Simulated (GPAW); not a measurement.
**N/W(100): work function by functional and basis**

How far do functional and basis move the work function of N/W(100)?

Main program and level: GPAW 26.7.0; GPAW, PAW setups; slab in vacuum, relaxation, in the first sound run; inputs show where later runs differ.

## Step 1: Set-up

The cell holds 6 atoms: 5 W and 1 N. Its edges and angles: a = 3.160 Å, b = 3.160 Å, c = 22.980 Å, α = 90.0°, β = 90.0°, γ = 90.0°. Vacuum lies along c.

## Step 2: Relaxing the atoms

The atoms are relaxed first, since the surface dipole, and with it the work function, follows the positions of the outer layers. The lowest 2 atoms are held at bulk positions and keep their forces.

Contents of run.py:

```python
import json
import numpy as np
from ase import Atoms
from ase.constraints import FixAtoms
from ase.optimize import BFGS
from gpaw import GPAW, PW

slab = Atoms(
    ['W', 'W', 'W', 'W', 'W', 'N'],
    positions=[
        [0.00000, 0.00000, 8.00000],
        [1.58000, 1.58000, 9.58000],
        [0.00000, 0.00000, 11.16000],
        [1.58000, 1.58000, 12.74000],
        [0.00000, 0.00000, 14.32000],
        [1.58000, 1.58000, 14.98038]],
    cell=[[3.16, 0.0, 0.0], [0.0, 3.16, 0.0], [0.0, 0.0, 22.98038]],
    pbc=[True, True, False])

slab.calc = GPAW(mode=PW(500), xc='PBE', kpts={'size': (10, 10, 1), 'gamma': True},
                 occupations={'name': 'fermi-dirac', 'width': 0.1}, nbands='160%',
                 convergence={'density': 1e-05}, maxiter=200,
                 poissonsolver={'dipolelayer': 'xy'},
                 symmetry={'tolerance': 1e-3, 'extra_ids': [1, 1, 0, 0, 0, 0]}, txt='slab.txt')
result = {}
slab.set_constraint(FixAtoms([0, 1]))
path = []
opt = BFGS(slab, maxstep=0.2)
opt.attach(lambda: path.append((slab.get_potential_energy(), slab.positions.tolist(), slab.get_forces().tolist())))
result['relaxed'] = bool(opt.run(fmax=0.03, steps=40))
result['path'] = path
energy = slab.get_potential_energy()
fermi = slab.calc.get_fermi_level()
v = slab.calc.get_electrostatic_potential().mean((0, 1)) - fermi
n = slab.calc.get_pseudo_density().mean((0, 1))
L = slab.cell[2, 2]
z = np.arange(len(v)) * L / len(v)
low, high = slab.positions[:, 2].min(), slab.positions[:, 2].max()
below, above = np.interp([low - 5.8, high + 5.8], z, v)
slopes = [np.interp(x, z, np.gradient(v, z)) for x in (low - 5.8, high + 5.8)]
eps = np.array([[slab.calc.get_eigenvalues(k, s) for k in range(len(slab.calc.get_ibz_k_points()))]
                for s in range(slab.calc.get_number_of_spins())]) - fermi
top, bottom = eps[eps < 0].max(), eps[eps > 0].min()
dipole = slab.get_dipole_moment()[2]
print(f'energy {energy:.4f} eV, Fermi level {fermi:.4f} eV, dipole {dipole:.5f} e A')
print(f'potential 5.8 A off the faces, from the Fermi level: lower {below:.4f} eV, upper {above:.4f} eV')
print(f'slope of the potential there: lower {slopes[0]:.5f}, upper {slopes[1]:.5f} eV/A')
print(f'nearest levels on the mesh: {top:.4f} and {bottom:.4f} eV')
print('magnetic moment', round(slab.get_magnetic_moment(), 3))
result.update(energy=energy, fermi=fermi, dipole=dipole, below=below, above=above, slopes=slopes, edges=[top, bottom],
              z=z.tolist(), v=v.tolist(), n=n.tolist(), positions=slab.positions.tolist(),
              forces=slab.get_forces(apply_constraint=False).tolist(), moments=slab.get_magnetic_moments().tolist())
json.dump(result, open('result.json', 'w'))
```

Command:

```sh
OMP_NUM_THREADS=1 OPENBLAS_NUM_THREADS=1 python run.py
```

The log of the run:

```text
Step          Energy          fmax
BFGS:    0      -62.044565        2.164120
BFGS:    1      -62.132456        1.554942
BFGS:    2      -62.259158        0.525537
BFGS:    3      -62.275509        0.413951
BFGS:    4      -62.282881        0.159539
BFGS:    5      -62.283427        0.069448
BFGS:    6      -62.283704        0.086344
BFGS:    7      -62.284453        0.114795
BFGS:    8      -62.285043        0.104187
BFGS:    9      -62.285698        0.087975
BFGS:   10      -62.286143        0.074591
BFGS:   11      -62.286451        0.058571
BFGS:   12      -62.286544        0.034322
BFGS:   13      -62.286579        0.018128
energy -62.1940 eV, Fermi level 3.0458 eV, dipole 0.03568 e A
potential 5.8 A off the faces, from the Fermi level: lower 4.1968 eV, upper 3.5562 eV
slope of the potential there: lower -0.00011, upper 0.00033 eV/A
nearest levels on the mesh: -0.0005 and 0.0069 eV
magnetic moment 0.0
```

The job ended after 49 min (1 thread of Arm Neoverse V1, shared host; peak memory 0.35 GiB).

Step by step:

```tsv
step	energy less that of the first step (eV)	largest force (eV/Å)
1	0.0000	2.1641
2	-0.0855	1.5549
3	-0.2012	0.5255
4	-0.2136	0.4140
5	-0.2184	0.1595
6	-0.2185	0.0694
7	-0.2188	0.0863
8	-0.2195	0.1148
9	-0.2202	0.1042
10	-0.2210	0.0880
11	-0.2214	0.0746
12	-0.2214	0.0586
13	-0.2213	0.0343
14	-0.2213	0.0181
```

The atoms that moved most (Å):

```tsv
atom	dx	dy	dz	length
W5	0.000	0.000	0.206	0.206
N6	0.000	0.000	-0.104	0.104
W3	0.000	0.000	0.031	0.031
W4	0.000	0.000	0.023	0.023
```

The relaxed structure:

```cif
data_structure
_symmetry_space_group_name_H-M 'P 1'
_symmetry_Int_Tables_number 1
_cell_length_a 3.1600
_cell_length_b 3.1600
_cell_length_c 22.9804
_cell_angle_alpha 90.000
_cell_angle_beta 90.000
_cell_angle_gamma 90.000
_cell_volume 229.47
loop_
_atom_site_label
_atom_site_type_symbol
_atom_site_fract_x
_atom_site_fract_y
_atom_site_fract_z
_atom_site_occupancy
W1 W 0.00000 0.00000 0.34812 1
W2 W 0.50000 0.50000 0.41688 1
W3 W 0.00000 0.00000 0.48697 1
W4 W 0.50000 0.50000 0.55537 1
W5 W 0.00000 0.00000 0.63213 1
N6 N 0.50000 0.50000 0.64736 1
```

Numbers from this step:

```
dipole along the normal                    : 0.03568 e·Å
levels nearest the Fermi level on the mesh : -5.35e-4, 0.006925 eV from the Fermi level
upper work function                        : 3.556 eV
lower work function                        : 4.197 eV
```

The electrostatic potential energy of an electron (without an applied field's), less the Fermi level, planar mean by z:

```tsv
z (Å)	electrostatic potential energy of an electron (without an applied field's), less the Fermi level, planar mean (eV)
0.0	3.88
0.5	4.20
1.0	4.20
1.5	4.20
2.0	4.20
2.5	4.20
3.0	4.20
3.5	4.19
4.0	4.19
4.5	4.18
5.0	4.14
5.5	4.02
6.0	3.66
6.5	2.62
7.0	-0.496
7.5	-9.71
8.0	-19.8
8.5	-11.7
9.0	-10.3
9.5	-20.2
10.0	-13.7
10.5	-9.13
11.0	-18.8
11.5	-16.4
12.0	-9.34
12.5	-17.6
13.0	-17.6
13.5	-7.28
14.0	-11.8
14.5	-25.8
15.0	-21.1
15.5	-2.70
16.0	2.06
16.5	3.15
17.0	3.44
17.5	3.52
18.0	3.54
18.5	3.55
19.0	3.55
19.5	3.56
20.0	3.56
20.5	3.56
21.0	3.56
21.5	3.56
22.0	3.56
22.5	3.56
```

The pseudo valence density, planar mean oscillates, so the rows of the table below give means over windows of 1.63 Å about each position, cut where the curve ends. Its maxima inside the range that stand out by 2 % of the span (Å: e/Å³): 8.0: 1.34, 9.6: 1.36, 11.1: 1.33, 12.8: 1.33, 14.6: 1.65. Its minima: 8.8: 0.532, 10.3: 0.503, 12.1: 0.538, 13.6: 0.439.

Table of pseudo valence density, planar mean by z; means over each step:

z (Å), pseudo valence density, planar mean (e/Å³) and a bar:
```
     2.44       0.00 
     4.07       0.00 
     5.71       0.01 
     7.33       0.54 ##################
     8.96       0.90 ##############################
    10.59       0.87 #############################
    12.22       0.89 ##############################
    13.85       0.86 #############################
    15.48       0.53 ##################
    17.11       0.01 
    18.75       0.00
```

The relaxation lowered the energy of the cell by 0.221 eV (energies extrapolated to zero smearing; the optimiser's log prints free energies). The largest force left on a free atom is 0.018 eV/Å.

## Step 3: The slab's potential

With the geometry fixed, the planar mean of the potential gives the vacuum level on each side.

This step: GPAW, PAW setups; slab in vacuum (GPAW 26.7.0).

run.py, as its differences from that of step 2:

```diff
@@ -3,4 +3,2 @@
 from ase import Atoms
-from ase.constraints import FixAtoms
-from ase.optimize import BFGS
 from gpaw import GPAW, PW
@@ -12,6 +10,6 @@
         [1.58000, 1.58000, 9.58000],
-        [0.00000, 0.00000, 11.16000],
-        [1.58000, 1.58000, 12.74000],
-        [0.00000, 0.00000, 14.32000],
-        [1.58000, 1.58000, 14.98038]],
+        [0.00000, 0.00000, 11.19085],
+        [1.58000, 1.58000, 12.76264],
+        [-0.00000, -0.00000, 14.52649],
+        [1.58000, 1.58000, 14.87656]],
     cell=[[3.16, 0.0, 0.0], [0.0, 3.16, 0.0], [0.0, 0.0, 22.98038]],
@@ -23,10 +21,4 @@
                  poissonsolver={'dipolelayer': 'xy'},
-                 symmetry={'tolerance': 1e-3, 'extra_ids': [1, 1, 0, 0, 0, 0]}, txt='slab.txt')
+                 symmetry={'tolerance': 1e-3}, txt='slab.txt')
 result = {}
-slab.set_constraint(FixAtoms([0, 1]))
-path = []
-opt = BFGS(slab, maxstep=0.2)
-opt.attach(lambda: path.append((slab.get_potential_energy(), slab.positions.tolist(), slab.get_forces().tolist())))
-result['relaxed'] = bool(opt.run(fmax=0.03, steps=40))
-result['path'] = path
 energy = slab.get_potential_energy()
```

The log of the run:

```text
energy -62.1940 eV, Fermi level 3.0458 eV, dipole 0.03552 e A
potential 5.8 A off the faces, from the Fermi level: lower 4.1966 eV, upper 3.5561 eV
slope of the potential there: lower -0.00009, upper 0.00030 eV/A
nearest levels on the mesh: -0.0005 and 0.0069 eV
magnetic moment 0.0
```

It took 4.9 min on 1 thread; peak memory 0.34 GiB.

Numbers from this step:

- dipole along the normal: 0.03552 e·Å
- levels nearest the Fermi level on the mesh: -5.22e-4, 0.006916 eV from the Fermi level

The electrostatic potential energy of an electron (without an applied field's), less the Fermi level, planar mean oscillates, so the rows of the table below give means over windows of 1.63 Å about each position, cut where the curve ends. Its maxima inside the range that stand out by 2 % of the span (Å: eV): 8.8: -8.52, 10.3: -8.64, 12.0: -9.23, 13.6: -6.74. Its minima: 8.0: -19.9, 9.6: -20.6, 11.2: -20.7, 12.7: -20.7, 14.7: -28.2.

Table of electrostatic potential energy of an electron (without an applied field's), less the Fermi level, planar mean by z; means over each step:

```tsv
z (Å)	electrostatic potential energy of an electron (without an applied field's), less the Fermi level, planar mean (eV)
0.81	4.16
2.44	4.20
4.07	4.18
5.71	3.74
7.33	-7.63
8.96	-14.4
10.59	-14.4
12.22	-14.9
13.85	-14.4
15.48	-7.95
17.11	3.39
18.75	3.55
20.38	3.56
22.00	3.57
```

Pseudo valence density, planar mean against z:

```tsv
z (Å)	pseudo valence density, planar mean (e/Å³)
3.5	5.9e-5
4.0	1.8e-4
4.5	5.4e-4
5.0	0.00159
5.5	0.00479
6.0	0.0142
6.5	0.0409
7.0	0.141
7.5	0.559
8.0	1.31
8.5	0.696
9.0	0.609
9.5	1.29
10.0	0.792
10.5	0.530
11.0	1.17
11.5	0.988
12.0	0.541
12.5	1.05
13.0	1.08
13.5	0.473
14.0	0.662
14.5	1.58
15.0	1.05
15.5	0.315
16.0	0.0689
16.5	0.0153
17.0	0.00389
17.5	0.00110
18.0	3.3e-4
18.5	1.1e-4
```

Force by atom:

```tsv
atom	x (eV/Å)	y (eV/Å)	z (eV/Å)	size
W1	0.00	0.00	1.48	1.48
W2	0.00	0.00	-1.43	1.43
W3	0.00	0.00	-0.01	0.01
W4	0.00	0.00	0.02	0.02
W5	0.00	0.00	-0.01	0.01
N6	0.00	0.00	0.00	0.00
```

The potential is flat to 3.0e-4 eV/Å where it is read, so the vacuum is wide enough.

## Step 4: OptPBE vdW: xc = "optPBE-vdW"

The same geometry under optPBE-vdW, to see how far the functional moves the levels against the vacuum (the van der Waals functionals take revPBE setups).

run.py, as its differences from that of step 3:

```diff
@@ -17,3 +17,3 @@
 
-slab.calc = GPAW(mode=PW(500), xc='PBE', kpts={'size': (10, 10, 1), 'gamma': True},
+slab.calc = GPAW(mode=PW(500), xc='optPBE-vdW', kpts={'size': (10, 10, 1), 'gamma': True},
                  occupations={'name': 'fermi-dirac', 'width': 0.1}, nbands='160%',
```

The log of the run:

```text
energy -147.5196 eV, Fermi level 2.8871 eV, dipole 0.02899 e A
potential 5.8 A off the faces, from the Fermi level: lower 4.3999 eV, upper 3.8778 eV
slope of the potential there: lower -0.00026, upper 0.00038 eV/A
nearest levels on the mesh: -0.0114 and 0.0130 eV
magnetic moment 0.0
```

It took 5.4 min on 1 thread; peak memory 0.54 GiB.

Numbers from this step:

| Quantity | Value |
| --- | --- |
| dipole along the normal | 0.02899 e·Å |
| levels nearest the Fermi level on the mesh | -0.01143, 0.01304 eV from the Fermi level |
| upper work function | 3.878 eV |
| lower work function | 4.400 eV |

Table of electrostatic potential energy of an electron (without an applied field's), less the Fermi level, planar mean by z:

```tsv
z (Å)	electrostatic potential energy of an electron (without an applied field's), less the Fermi level, planar mean (eV)
0.0	4.14
0.5	4.40
1.0	4.40
1.5	4.40
2.0	4.40
2.5	4.40
3.0	4.40
3.5	4.40
4.0	4.39
4.5	4.37
5.0	4.32
5.5	4.18
6.0	3.79
6.5	2.70
7.0	-0.452
7.5	-9.68
8.0	-19.8
8.5	-11.7
9.0	-10.3
9.5	-20.2
10.0	-13.7
10.5	-9.14
11.0	-18.8
11.5	-16.4
12.0	-9.34
12.5	-17.6
13.0	-17.6
13.5	-7.30
14.0	-11.8
14.5	-25.7
15.0	-20.9
15.5	-2.58
16.0	2.24
16.5	3.39
17.0	3.72
17.5	3.82
18.0	3.86
18.5	3.87
19.0	3.87
19.5	3.88
20.0	3.88
20.5	3.88
21.0	3.88
21.5	3.88
22.0	3.88
22.5	3.88
```

The pseudo valence density, planar mean oscillates, so the rows of the table below give means over windows of 1.63 Å about each position, cut where the curve ends. Its maxima inside the range that stand out by 2 % of the span (Å: e/Å³): 8.0: 1.34, 9.6: 1.36, 11.1: 1.33, 12.8: 1.33, 14.6: 1.65. Its minima: 8.8: 0.531, 10.3: 0.502, 12.1: 0.538, 13.6: 0.437.

Table of pseudo valence density, planar mean by z; means over each step:

z (Å), pseudo valence density, planar mean (e/Å³) and a bar:
```
     2.44       0.00 
     4.07       0.00 
     5.71       0.01 
     7.33       0.54 ##################
     8.96       0.90 ##############################
    10.59       0.87 #############################
    12.22       0.89 ##############################
    13.85       0.86 #############################
    15.48       0.53 ##################
    17.11       0.01 
    18.75       0.00
```

Force by atom:

```tsv
atom	x (eV/Å)	y (eV/Å)	z (eV/Å)	size
W1	0.00	0.00	1.10	1.10
W2	0.00	0.00	-1.45	1.45
W3	0.00	0.00	-0.01	0.01
W4	0.00	0.00	-0.08	0.08
W5	0.00	0.00	0.38	0.38
N6	0.00	0.00	0.11	0.11
```

The upper face's work function is 3.878 eV, against 3.556 eV in the first plane-wave PBE run at this geometry.

## Step 5: Self-consistent run: xc = "LDA"

The same geometry under LDA, to see how far the functional moves the levels against the vacuum.

run.py, as its differences from that of step 4:

```diff
@@ -17,3 +17,3 @@
 
-slab.calc = GPAW(mode=PW(500), xc='optPBE-vdW', kpts={'size': (10, 10, 1), 'gamma': True},
+slab.calc = GPAW(mode=PW(500), xc='LDA', kpts={'size': (10, 10, 1), 'gamma': True},
                  occupations={'name': 'fermi-dirac', 'width': 0.1}, nbands='160%',
```

The log of the run:

```text
energy -68.5890 eV, Fermi level 2.6855 eV, dipole 0.02782 e A
potential 5.8 A off the faces, from the Fermi level: lower 4.4832 eV, upper 3.9822 eV
slope of the potential there: lower -0.00002, upper 0.00026 eV/A
nearest levels on the mesh: -0.0185 and 0.0056 eV
magnetic moment 0.0
```

Wall time 5 min (1 thread); peak memory 0.35 GiB.

Numbers from this step:

```yaml
dipole_along_the_normal: 0.02782 e·Å
levels_nearest_the_fermi_level_on_the_mesh: -0.01850, 0.005586 eV from the Fermi level
upper_work_function: 3.982 eV
lower_work_function: 4.483 eV
```

The upper face's work function is 3.982 eV, against 3.556 eV in the first plane-wave PBE run at this geometry.

## Step 6: Self-consistent run: xc = "revPBE"

The same geometry under revPBE, to see how far the functional moves the levels against the vacuum.

run.py, as its differences from that of step 5:

```diff
@@ -17,3 +17,3 @@
 
-slab.calc = GPAW(mode=PW(500), xc='LDA', kpts={'size': (10, 10, 1), 'gamma': True},
+slab.calc = GPAW(mode=PW(500), xc='revPBE', kpts={'size': (10, 10, 1), 'gamma': True},
                  occupations={'name': 'fermi-dirac', 'width': 0.1}, nbands='160%',
```

The log of the run:

```text
energy -59.8078 eV, Fermi level 3.1644 eV, dipole 0.03786 e A
potential 5.8 A off the faces, from the Fermi level: lower 4.0654 eV, upper 3.3824 eV
slope of the potential there: lower -0.00013, upper 0.00033 eV/A
nearest levels on the mesh: -0.0055 and 0.0061 eV
magnetic moment 0.0
```

Run time: 5.1 min. Hardware: 1 thread; peak memory 0.34 GiB.

This step gave:

- dipole along the normal: 0.03786 e·Å
- levels nearest the Fermi level on the mesh: -0.005526, 0.006112 eV from the Fermi level
- upper work function: 3.382 eV
- lower work function: 4.065 eV

The upper face's work function is 3.382 eV, against 3.556 eV in the first plane-wave PBE run at this geometry.

## Step 7: Self-consistent run: xc = "RPBE"

The same geometry under RPBE, to see how far the functional moves the levels against the vacuum.

run.py, as its differences from that of step 6:

```diff
@@ -17,3 +17,3 @@
 
-slab.calc = GPAW(mode=PW(500), xc='revPBE', kpts={'size': (10, 10, 1), 'gamma': True},
+slab.calc = GPAW(mode=PW(500), xc='RPBE', kpts={'size': (10, 10, 1), 'gamma': True},
                  occupations={'name': 'fermi-dirac', 'width': 0.1}, nbands='160%',
```

The log of the run:

```text
energy -59.2876 eV, Fermi level 3.1859 eV, dipole 0.03731 e A
potential 5.8 A off the faces, from the Fermi level: lower 4.0451 eV, upper 3.3720 eV
slope of the potential there: lower -0.00015, upper 0.00034 eV/A
nearest levels on the mesh: -0.0063 and 0.0064 eV
magnetic moment 0.0
```

Run time: 4.8 min. Hardware: 1 thread; peak memory 0.35 GiB.

This step gave:

```yaml
dipole_along_the_normal: 0.03731 e·Å
levels_nearest_the_fermi_level_on_the_mesh: -0.006344, 0.006363 eV from the Fermi level
upper_work_function: 3.372 eV
lower_work_function: 4.045 eV
```

Table of electrostatic potential energy of an electron (without an applied field's), less the Fermi level, planar mean by z:

z (Å), electrostatic potential energy of an electron (without an applied field's), less the Fermi level, planar mean (eV) and a bar from the least value:
```
      0.0        3.7 ##############################
      0.5        4.0 ##############################
      1.0        4.0 ##############################
      1.5        4.0 ##############################
      2.0        4.0 ##############################
      2.5        4.0 ##############################
      3.0        4.0 ##############################
      3.5        4.0 ##############################
      4.0        4.0 ##############################
      4.5        4.0 ##############################
      5.0        4.0 ##############################
      5.5        3.9 ##############################
      6.0        3.5 #############################
      6.5        2.5 ############################
      7.0       -0.6 #########################
      7.5       -9.8 ################
      8.0      -19.9 ######
      8.5      -11.8 ##############
      9.0      -10.4 ################
      9.5      -20.2 ######
     10.0      -13.8 ############
     10.5       -9.2 #################
     11.0      -18.9 #######
     11.5      -16.5 #########
     12.0       -9.4 ################
     12.5      -17.7 ########
     13.0      -17.7 ########
     13.5       -7.4 ###################
     14.0      -11.9 ##############
     14.5      -25.9 
     15.0      -21.2 #####
     15.5       -2.8 #######################
     16.0        1.9 ############################
     16.5        3.0 #############################
     17.0        3.2 #############################
     17.5        3.3 #############################
     18.0        3.4 #############################
     18.5        3.4 #############################
     19.0        3.4 #############################
     19.5        3.4 #############################
     20.0        3.4 #############################
     20.5        3.4 #############################
     21.0        3.4 #############################
     21.5        3.4 #############################
     22.0        3.4 #############################
     22.5        3.4 #############################
```

The upper face's work function is 3.372 eV, against 3.556 eV in the first plane-wave PBE run at this geometry.

(Part 1 of 2 ends here.)

[Logs are printed without paths, hosts, clocks, repeated set-up lines and the standing remarks that a program may print on its own settings, such as how far it seeks lower states.]

[Hosts, paths, dates, database ids (printed as entryN), source tags and the programs' standing remarks are cut or masked in the printed files.]
